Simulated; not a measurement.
# Stretching the linear Rb chain

Aim: how do moment and conductance of the linear Rb chain follow its length?

Main program and level: unnamed code; DFT PBE, plane waves, PAW; relaxation of a chain's period, in the first sound run; inputs show where later runs differ.

**1. The starting structure**

The cell holds 1 atom: 1 Rb. Its edges and angles: a = 12.000 Å, b = 12.000 Å, c = 4.092 Å, α = 90.0°, β = 90.0°, γ = 90.0°. Vacuum lies along a and b. The structure's axis is c.

Coordinates:

```cif
data_structure
_symmetry_space_group_name_H-M 'P 1'
_symmetry_Int_Tables_number 1
_cell_length_a 12.0000
_cell_length_b 12.0000
_cell_length_c 4.0920
_cell_angle_alpha 90.000
_cell_angle_beta 90.000
_cell_angle_gamma 90.000
_cell_volume 589.25
loop_
_atom_site_label
_atom_site_type_symbol
_atom_site_fract_x
_atom_site_fract_y
_atom_site_fract_z
_atom_site_occupancy
Rb1 Rb 0.50000 0.50000 0.00000 1
```

**2. Relaxing the period**

Band widths follow the bond lengths, so the chain is relaxed first. The atoms and the third cell vector are free; the box across stays fixed as vacuum. Moments are seeded so that a magnetic state can form if it lies lower. A Fermi-Dirac smearing is set since the result may be a metal. The pressure printed is a third of the stress's trace over the whole box, vacuum included; only the stress along the axis is relaxed.

File input.yaml:

```yaml
crystal:
  lattice:
    - [12.0, 0.0, 0.0]
    - [0.0, 12.0, 0.0]
    - [0.0, 0.0, 4.092]
  atoms:
    - { symbol: Rb, position: [0.5, 0.5, 0.0], spin: 0.5 }
magnetization:
  spin_polarized: true
kpoints:
  mp_grid: { grid: [1, 1, 20] }
scf:
  occupations: { method: fermi_dirac, width: 0.05 }
hamiltonian:
  xc: pbe
relax:
  cell: { fix: [a, b, alpha, beta, gamma] }
  max_steps: 60
```

The run is started by

```
$ dft run input.yaml --threads 8 --pin off --max-ram 16384MiB --backend cpu --events-out ev --progress --plain --runs-dir out
```

Numbers of over 12 decimals in the logs are rounded to 6 here.

The program printed:

```text
Engine: dft, aarch64-unknown-linux-gnu
Pseudopotentials: kind: paw
Pseudopotential: Rb, paw, valence charge 9, recommended cutoff 420 eV (normal), Rb.paw
Functional definition: PBE
  parameter kappa = 0.804
  parameter beta = 0.066725
  exchange = pbe_x(kappa = kappa, mu = beta*pi^2/3)
  correlation = pbe_c(beta = beta)
Crystal: 1 atoms, lattice volume = 589.248 Å³
Basis set: ecut = 420 eV, 11477 PW (Γ), exchange–correlation on 162×162×60 points (8 copies of the dense FFT grid, shifted against one another)
Bands: 9, of which v1, the nominal top of the filled ones, is band 5 counted from 1 (4 counted from 0)
Symmetry: 16 space group operations
Space group: P4/mmm (ITA 123), of the structure as read, at distance tolerance 8.4e-5 Å
Magnetic group: BNS 123.339 (UNI 999), of the structure as read, at distance tolerance 8.4e-5 Å
k-points: 11 of 20
Non-local potential: Rb, projectors of the file, l = 0: 3, l = 1: 2, l = 2: 2
PAW form: soft (Blöchl's): semilocal exchange-correlation on the pseudo side does not see the compensation charge
PAW one-centre angular grid: Rb, 110 points (default); XC on 64 Gauss nodes
Initial density: superposition of atomic densities (neutral atoms: chi_scale 0, normalization atom)
Starting moments: Σ|m| = 0.5 μB on 1 of 1 site
Initial wavefunctions: pseudopotential atomic-orbital guess
Functional: x = pbe(κ = 0.804, μ = 0.219515), c = pbe(β = 0.066725)
iter 1 solved again at ethr=2.99e-4 eV; its pass at ethr=3.10e-3 eV (dr2=2.69e-2 eV) is discarded
SCF iter   1: F=—  HF=-3266.860723 eV  |F-HF|=—  |Δ(HF+E_count)|=         —  Δρ=3.75e-3 (↑3.75e-3 ↓3.02e-3)  dr2=3.14e-2  dr2_m=6.02e-2  M=0.039 μB ∫|m|=0.042 μB  β_m=0.30  ethr=2.99e-4  ⟨swp⟩=1.1  Hψ=2115  notcnv=0
eigensolver tolerance schedule calibrated: the retry pair's looser diagonalisation under-reported the residual by θ = 0.14 (0.14/decade); ethr = c·dr2/N_el runs at the constant in force after the calibration composes with the one it found (an armed cap, an earlier calibration), c = 5.0e-2
preconditioner: auto → LDOS  [metal: Δε(μ)=0.079 eV  Ē_g=2.337 eV  σ=0.050 eV  W_gap=0.38  n_scr=20 (ndim 8)  ℏωp=1.5 eV  f_vac=0.660  D(μ)=0.90/eV (n_scr^D=4)]
spin=Collinear: LDOS preconditioning applied to the charge; magnetization (m = ρ↑ − ρ↓) channel mixes plain (no charge-response kernel on spin).
SCF iter   2: F=—  HF=-3266.884408 eV  |F-HF|=—  |Δ(HF+E_count)|=   2.37e-2  Δρ=2.63e-3 (↑2.63e-3 ↓2.19e-3)  dr2=1.90e-2  dr2_m=3.03e-2  M=0.031 μB ∫|m|=0.034 μB  β_m=0.30  ethr=1.74e-4  ⟨swp⟩=3.2  Hψ=346  notcnv=0
SCF iter   3: F=—  HF=-3266.899061 eV  |F-HF|=—  |Δ(HF+E_count)|=   1.47e-2  Δρ=1.89e-3 (↑1.51e-3 ↓1.89e-3)  dr2=3.39e-3  dr2_m=1.53e-2  M=0.025 μB ∫|m|=0.026 μB  β_m=0.30  ethr=1.05e-4  ⟨swp⟩=3.3  Hψ=444  notcnv=0
SCF iter   4: F=—  HF=-3266.904549 eV  |F-HF|=—  |Δ(HF+E_count)|=   5.49e-3  Δρ=1.26e-3 (↑1.15e-3 ↓1.26e-3)  dr2=9.80e-4  dr2_m=7.75e-3  M=0.020 μB ∫|m|=0.021 μB  β_m=0.30  ethr=1.88e-5  ⟨swp⟩=2.7  Hψ=366  notcnv=0
SCF iter   5: F=—  HF=-3266.907466 eV  |F-HF|=—  |Δ(HF+E_count)|=   2.92e-3  Δρ=8.56e-4 (↑8.51e-4 ↓8.56e-4)  dr2=1.17e-4  dr2_m=3.92e-3  M=0.016 μB ∫|m|=0.017 μB  β_m=0.30  ethr=5.44e-6  ⟨swp⟩=2.5  Hψ=375  notcnv=0
SCF iter   6: F=—  HF=-3266.908892 eV  |F-HF|=—  |Δ(HF+E_count)|=   1.43e-3  Δρ=6.07e-4 (↑6.07e-4 ↓6.06e-4)  dr2=3.05e-6  dr2_m=1.99e-3  M=0.013 μB ∫|m|=0.013 μB  β_m=0.30  ethr=6.47e-7  ⟨swp⟩=2.2  Hψ=370  notcnv=0
SCF iter   7: F=—  HF=-3266.909577 eV  |F-HF|=—  |Δ(HF+E_count)|=   6.84e-4  Δρ=4.32e-4 (↑4.32e-4 ↓4.32e-4)  dr2=1.38e-6  dr2_m=1.01e-3  M=0.010 μB ∫|m|=0.011 μB  β_m=0.30  ethr=1.69e-8  ⟨swp⟩=2.5  Hψ=337  notcnv=0
SCF iter   8: F=—  HF=-3266.909927 eV  |F-HF|=—  |Δ(HF+E_count)|=   3.50e-4  Δρ=3.08e-4 (↑3.08e-4 ↓3.08e-4)  dr2=3.40e-8  dr2_m=5.14e-4  M=0.008 μB ∫|m|=0.009 μB  β_m=0.30  ethr=7.64e-9  ⟨swp⟩=3.0  Hψ=369  notcnv=0
Mixer restart at iter 8: flushing history
spin-set hold released at iteration 8 (site moments contracting): the magnetisation degrees of freedom join the quasi-Newton model from the next iteration; the mixer history was flushed
SCF iter   9: F=—  HF=-3266.910105 eV  |F-HF|=—  |Δ(HF+E_count)|=   1.79e-4  Δρ=2.20e-4 (↑2.20e-4 ↓2.20e-4)  dr2=2.05e-8  dr2_m=2.62e-4  M=0.007 μB ∫|m|=0.007 μB  β_m=0.65  ethr=1.89e-10  ⟨swp⟩=3.0  Hψ=400  notcnv=0
SCF iter  10: F=—  HF=-3266.910301 eV  |F-HF|=—  |Δ(HF+E_count)|=   1.95e-4  Δρ=5.67e-6 (↑5.60e-6 ↓5.67e-6)  dr2=1.44e-9  dr2_m=1.71e-7  M=0.002 μB ∫|m|=0.002 μB  β_m=0.82  ethr=1.14e-10  ⟨swp⟩=4.1  Hψ=502  notcnv=0
SCF iter  11: F=—  HF=-3266.910340 eV  |F-HF|=—  |Δ(HF+E_count)|=   3.93e-5  Δρ=2.95e-6 (↑2.95e-6 ↓2.76e-6)  dr2=5.92e-9  dr2_m=4.40e-8  M=0.001 μB ∫|m|=0.001 μB  β_m=0.91  ethr=8.00e-12  ⟨swp⟩=4.9  Hψ=597  notcnv=0
SCF iter  12: F=—  HF=-3266.910341 eV  |F-HF|=—  |Δ(HF+E_count)|=   8.73e-7  Δρ=5.66e-7 (↑5.09e-7 ↓5.66e-7)  dr2=6.84e-10  dr2_m=1.54e-9  M=0.000 μB ∫|m|=0.000 μB  β_m=0.94  ethr=8.00e-12  ⟨swp⟩=4.5  Hψ=578  notcnv=0
SCF iter  13: F=—  HF=-3266.910341 eV  |F-HF|=—  |Δ(HF+E_count)|=   2.73e-8  Δρ=1.34e-7 (↑1.11e-7 ↓1.34e-7)  dr2=9.50e-11  dr2_m=8.04e-11  M=0.000 μB ∫|m|=0.000 μB  β_m=0.97  ethr=3.79e-12  ⟨swp⟩=3.5  Hψ=448  notcnv=0
SCF iter  14: F=-3266.910341 eV  HF=-3266.910341 eV  |F-HF|=8.19e-12  |Δ(HF+E_count)|=   1.36e-9  Δρ=1.42e-8 (↑1.42e-8 ↓1.07e-8)  dr2=1.40e-12  dr2_m=6.80e-13  M=-0.000 μB ∫|m|=0.000 μB  ethr=1.00e-12  ⟨swp⟩=2.5  Hψ=398  notcnv=0
WARN: the starting moments were not kept: the SCF closed with an absolute magnetisation of 2.6e-6 μB, where they sum to 0.5 μB in size (1 site). That is at most 0.1 of that sum. Measured as dr2_m measures the in/out step, that magnetisation stands 2.1e-13 eV from none, at or under the dr2_threshold of 1.0e-7 eV: it is no larger than a step whose dr2_m would equal this threshold. The system may hold no moment; this SC [...]
SCF 1 converged in 14 iterations: F = -3266.910341 eV  dr2 = 1.40e-12
  greatest PAW one-centre occupation: 0.976 electrons in one spin orbital (limit 2), on the Rb atom at site 0 (counted from 0), in its partial waves of l = 0
relax step   1: F+E_penalty+E_count = -3266.91034088 eV  Δ(F+E_penalty+E_count) = +0.000e0 eV  max|allowed force component| = 0.000e0 eV/Å  Δτ_max = 0.0000 Å  P = +0.057 GPa  Ω = 589.248 Å³  fix = [a, b, alpha, beta, gamma]  reactions: a -0.013, b -0.013 GPa  (14 SCF iters, dr2 threshold 1.00e-7 eV, accepted)
Crystal: 1 atoms, lattice volume = 592.512 Å³
Basis set: ecut = 420 eV, 11557 PW (Γ), exchange–correlation on 162×162×60 points (8 copies of the dense FFT grid, shifted against one another)
[...]
iter 6 did not close the SCF: its close was put off for a magnetic moment that had not settled (scf_convergence_deferred on its scf_iter line)
SCF iter   6: F=-3266.937260 eV  HF=-3266.937260 eV  |F-HF|=1.16e-9  |Δ(HF+E_count)|=   1.92e-8  Δρ=2.15e-7 (↑2.15e-7 ↓1.49e-7)  dr2=1.02e-9  dr2_m=1.01e-10  M=-0.000 μB ∫|m|=0.000 μB  β_m=0.98  ethr=5.14e-10  ⟨swp⟩=2.3  Hψ=678  notcnv=0
SCF iter   7: F=-3266.937260 eV  HF=-3266.937260 eV  |F-HF|=5.64e-11  |Δ(HF+E_count)|=   1.54e-9  Δρ=2.82e-8 (↑2.01e-8 ↓2.82e-8)  dr2=2.06e-11  dr2_m=5.70e-13  M=-0.000 μB ∫|m|=0.000 μB  ethr=1.13e-11  ⟨swp⟩=1.0  Hψ=579  notcnv=0
the starting moments were not kept: the SCF closed with an absolute magnetisation of 2.2e-6 μB, where they sum to 0.5 μB in size (1 site). That is at most 0.1 of that sum. Measured as dr2_m measures the in/out step, that magnetisation stands 1.5e-13 eV from none, at or under the dr2_threshold of 8.3e-8 eV: it is no larger than a step whose dr2_m would equal this threshold.
SCF 3 converged in 7 iterations: F = -3266.937260 eV  dr2 = 2.06e-11
  greatest PAW one-centre occupation: 0.975 electrons in one spin orbital (limit 2), on the Rb atom at site 0 (counted from 0), in its partial waves of l = 0
relax step   3: F+E_penalty+E_count = -3266.93725986 eV  Δ(F+E_penalty+E_count) = -2.307e-2 eV  max|allowed force component| = 0.000e0 eV/Å  Δτ_max = 0.0000 Å  P = +0.018 GPa  Ω = 621.238 Å³  energy of the carried Pulay correction = -5.492e-6 eV  fix = [a, b, alpha, beta, gamma]  reactions: a -0.012, b -0.012 GPa  (7 SCF iters, dr2 threshold 8.31e-8 eV, accepted)
[...]
relax step   4: F+E_penalty+E_count = -3266.94403028 eV  Δ(F+E_penalty+E_count) = -6.770e-3 eV  max|allowed force component| = 0.000e0 eV/Å  Δτ_max = 0.0000 Å  P = -0.002 GPa  Ω = 643.750 Å³  energy of the carried Pulay correction = -9.225e-6 eV  fix = [a, b, alpha, beta, gamma]  reactions: a -0.012, b -0.012 GPa  (6 SCF iters, dr2 threshold 1.60e-8 eV, accepted)
[...]
relax step   5: F+E_penalty+E_count = -3266.94448606 eV  Δ(F+E_penalty+E_count) = -4.558e-4 eV  max|allowed force component| = 0.000e0 eV/Å  Δτ_max = 0.0000 Å  P = -0.007 GPa  Ω = 650.630 Å³  energy of the carried Pulay correction = -1.034e-5 eV  fix = [a, b, alpha, beta, gamma]  reactions: a -0.012, b -0.012 GPa  (7 SCF iters, accepted)
Basis set: ecut = 420 eV, 12767 PW (Γ), exchange–correlation on 162×162×64 points (8 copies of the dense FFT grid, shifted against one another)
Initial wavefunctions: pseudopotential atomic-orbital guess (no wavefunctions were taken with the density)
iter 1 solved again at ethr=1.24e-5 eV; its pass at ethr=3.10e-3 eV (dr2=1.12e-3 eV) is discarded
SCF iter   1: F=—  HF=-3266.944445 eV  |F-HF|=—  |Δ(HF+E_count)|=         —  Δρ=4.96e-6 (↑4.96e-6 ↓4.96e-6)  dr2=1.33e-7  dr2_m=1.35e-14  M=-0.000 μB ∫|m|=0.000 μB  β_m=0.30  ethr=1.24e-5  ⟨swp⟩=2.5  Hψ=2260  notcnv=0
eigensolver tolerance schedule: the retry pair's looser diagonalisation over-reported the residual by 8432.21 of it (diagonalisation noise at an unbounded share of the residual, at the tolerance the schedule requests for it); recorded, not acted on — ethr = c·dr2/N_el stays at c = 1.0e-1
preconditioner: auto → Resta (q_TF=auto, 1.337 Å⁻¹)  ε∞=1.5  [insulator: Δε(μ)=0.248 eV  Ē_g=2.160 eV  σ=0.050 eV  W_gap=0.50  n_scr=20 (ndim 8)  ℏωp=1.5 eV  f_vac=0.683  D(μ)=1.09/eV (n_scr^D=4)  ε∞_Penn≈1.5  vacuum switching on, ρ_ref=3.4e-4 e/Å³]
spin=Collinear: Resta preconditioning applied to the charge; magnetization (m = ρ↑ − ρ↓) channel mixes plain (no charge-response kernel on spin).
SCF iter   2: F=—  HF=-3266.944511 eV  |F-HF|=—  |Δ(HF+E_count)|=   6.63e-5  Δρ=2.43e-6 (↑2.43e-6 ↓2.43e-6)  dr2=1.40e-8  dr2_m=1.51e-14  M=-0.000 μB ∫|m|=0.000 μB  β_m=0.34  ethr=1.48e-9  ⟨swp⟩=3.0  Hψ=400  notcnv=0
SCF iter   3: F=—  HF=-3266.944512 eV  |F-HF|=—  |Δ(HF+E_count)|=   9.92e-7  Δρ=1.55e-6 (↑1.55e-6 ↓1.55e-6)  dr2=5.68e-9  dr2_m=7.62e-15  M=-0.000 μB ∫|m|=0.000 μB  β_m=0.62  ethr=1.56e-10  ⟨swp⟩=2.6  Hψ=249  notcnv=0
SCF iter   4: F=—  HF=-3266.944513 eV  |F-HF|=—  |Δ(HF+E_count)|=   6.16e-7  Δρ=5.56e-8 (↑5.55e-8 ↓5.56e-8)  dr2=8.77e-11  dr2_m=2.08e-15  M=0.000 μB ∫|m|=0.000 μB  β_m=0.73  ethr=6.31e-11  ⟨swp⟩=3.0  Hψ=314  notcnv=0
SCF iter   5: F=-3266.944513 eV  HF=-3266.944513 eV  |F-HF|=3.18e-10  |Δ(HF+E_count)|=   2.10e-7  Δρ=2.14e-8 (↑2.14e-8 ↓2.13e-8)  dr2=5.71e-12  dr2_m=2.71e-16  M=0.000 μB ∫|m|=0.000 μB  ethr=1.00e-12  ⟨swp⟩=7.8  Hψ=932  notcnv=0
the starting moments were not kept: the SCF closed with an absolute magnetisation of 1.2e-7 μB, where they sum to 0.5 μB in size (1 site). That is at most 0.1 of that sum. Measured as dr2_m measures the in/out step, that magnetisation stands 1.1e-15 eV from none, at or under the dr2_threshold of 1.0e-11 eV: it is no larger than a step whose dr2_m would equal this threshold.
SCF 6 converged in 5 iterations: F = -3266.944513 eV  dr2 = 5.71e-12
relax step   6: F+E_penalty+E_count = -3266.94451326 eV  Δ(F+E_penalty+E_count) = -2.719e-5 eV  max|allowed force component| = 0.000e0 eV/Å  Δτ_max = 0.0000 Å  P = -0.007 GPa  Ω = 650.630 Å³  fix = [a, b, alpha, beta, gamma]  reactions: a -0.012, b -0.012 GPa  stress off target by 2.81e-3 GPa on what of the cell is left free  SCF on the basis re-selected at this cell (its energy is not comparable with the rows above)  (5 SCF iters)
basis re-selected at this cell: Δ(F+E_penalty+E_count) = -2.719e-5 eV, ΔP = +0.000 GPa vs the last step (what re-selecting the basis moved, of the pressure what is left beyond the Pulay correction that the steps carried, after the strain that the cell walked since its last selection, with what the two solves' SCF thresholds leave and, on support functions, any second-order correction that the steps lacked; it is no measure of the basis error at this ecutwfc). The dense FFT grid was sized anew with the basis: this SCF ran on 81×81×32 points, the steps before it on 81×81×30, so part of this shift can come from that change (see relax.cell in the input reference). [rest of the remark cut]
SCF converged after 5 iterations
Magnetization: 0.0000 μB (4.5000 up, 4.5000 down)
Absolute magnetization: 0.0000 μB (∫|ρ↑−ρ↓|, with the PAW one-centre terms)
Spin contamination: 0.0000 ħ² per cell (⟨S²⟩ above its minimum at these occupations)
Per-site moments (μB) at R_I (Å): [(2.0588939126343456e-9, 1.863784)]
Free energy (F): -3266.944513 eV
Harris-Foulkes:  -3266.944513 eV  (|F-HF|=3.18e-10)
Internal energy: -3266.936370 eV  (E = F + TS)
E sigma→0 (E₀):  -3266.940442 eV
Entropy (-TS):   -0.008143 eV (-8.143 meV/atom)
Fermi energy:    -1.695148 eV
--- Per-component energies (eV) ---
  E_band       = -154.450384
  E_kinetic    = 190.033448
  E_local      = -1189.019117  (includes V_loc(G=0)·N_el)
  E_nonlocal   = 173.764879
  E_hartree    = 421.031263
  E_xc         = -128.621585
  E_vxc        = -134.314281  (∫ρ·V_xc dr)
  E_paw        = -2618.040796  (= ΣΔE_a)
  E_vpaw       = -36.977860  (= ΣTr[D̂ρ^β])
  E_aug_tail   = -0.000001  (compensation charges beyond the density's cutoff)
  E_ewald      = -116.084461
  E_smearing   = -0.008143  (= −TS)
  E_closure    = -0.000000  (closes the sum)
  Σ components = -3266.944513   (vs F -3266.944513, Δ=0.00e0)
--- Forces (eV/Å), atoms counted from 1 ---
  atom   1  Rb     0.00000000     0.00000000     0.00000000
  max |Σ_I F_I| component: 9.86e-32 eV/Å
--- Stress (GPa, compression-positive) ---
       -0.012232       0.000000       0.000000
        0.000000      -0.012232       0.000000
        0.000000       0.000000       0.002807
  P = ⅓ Tr σ = -0.0072 GPa (-0.072 kbar)
--- Relaxed structure (5 steps of the walk, 5 accepted, 1 SCFs on fresh bases) ---
  F+E_penalty+E_count = -3266.94451326 eV   max|allowed force component| = 0.000e0 eV/Å   (the final SCF, on the basis selected at the relaxed cell)
  cell:  # Å, volume = 650.6300 Å³
    - [12.0, 0.0, 0.0]
    - [0.0, 12.0, 0.0]
    - [0.0, 0.0, 4.518264]
  atoms:
    - { symbol: Rb, position: [0.5, 0.5, 0.0] }
```

Elapsed: 7.3 s, on 8 threads of Arm Neoverse V2, shared host; peak memory 0.84 GiB; 51 s of CPU time.

The steps of the relaxation:

```
step  energy less that of the first step (eV)  largest force component (eV/Å)  pressure (GPa)  volume (Å³)
   1                                   0.0000                          0.0000            0.06       589.25
   2                                  -0.0039                          0.0000            0.05       592.51
   3                                  -0.0269                          0.0000            0.02       621.24
   4                                  -0.0337                          0.0000            0.00       643.75
   5                                  -0.0341                          0.0000           -0.01       650.63
  6*                                  -0.0342                          0.0000           -0.01       650.63
```

Relaxation steps marked * repeat the geometry before them on a plane-wave basis chosen anew for their cell, so energy and pressure can jump there.

```
cell as run  before  after   change
      c (Å)   4.092  4.518  +10.4 %
```

Final coordinates:

```xyz
1
Lattice="12.0000 0.0000 0.0000 0.0000 12.0000 0.0000 0.0000 0.0000 4.5183" Properties=species:S:1:pos:R:3
Rb    6.0000    6.0000    0.0000
```

Numbers from this step:

| Property | Result |
| --- | --- |
| energy at zero smearing | -3266.9404 eV |
| cell length along the wire | 4.518 Å |

The cell's length comes to 4.518 Å with no moment.

[end of part 1 of 3]

[Logs are printed without paths, hosts, clocks, repeated set-up lines and the standing remarks that a program may print on its own settings, such as how far it seeks lower states.]

[Hosts, paths, dates, database ids (printed as entryN), source tags and the programs' standing remarks are cut or masked in the printed files.]
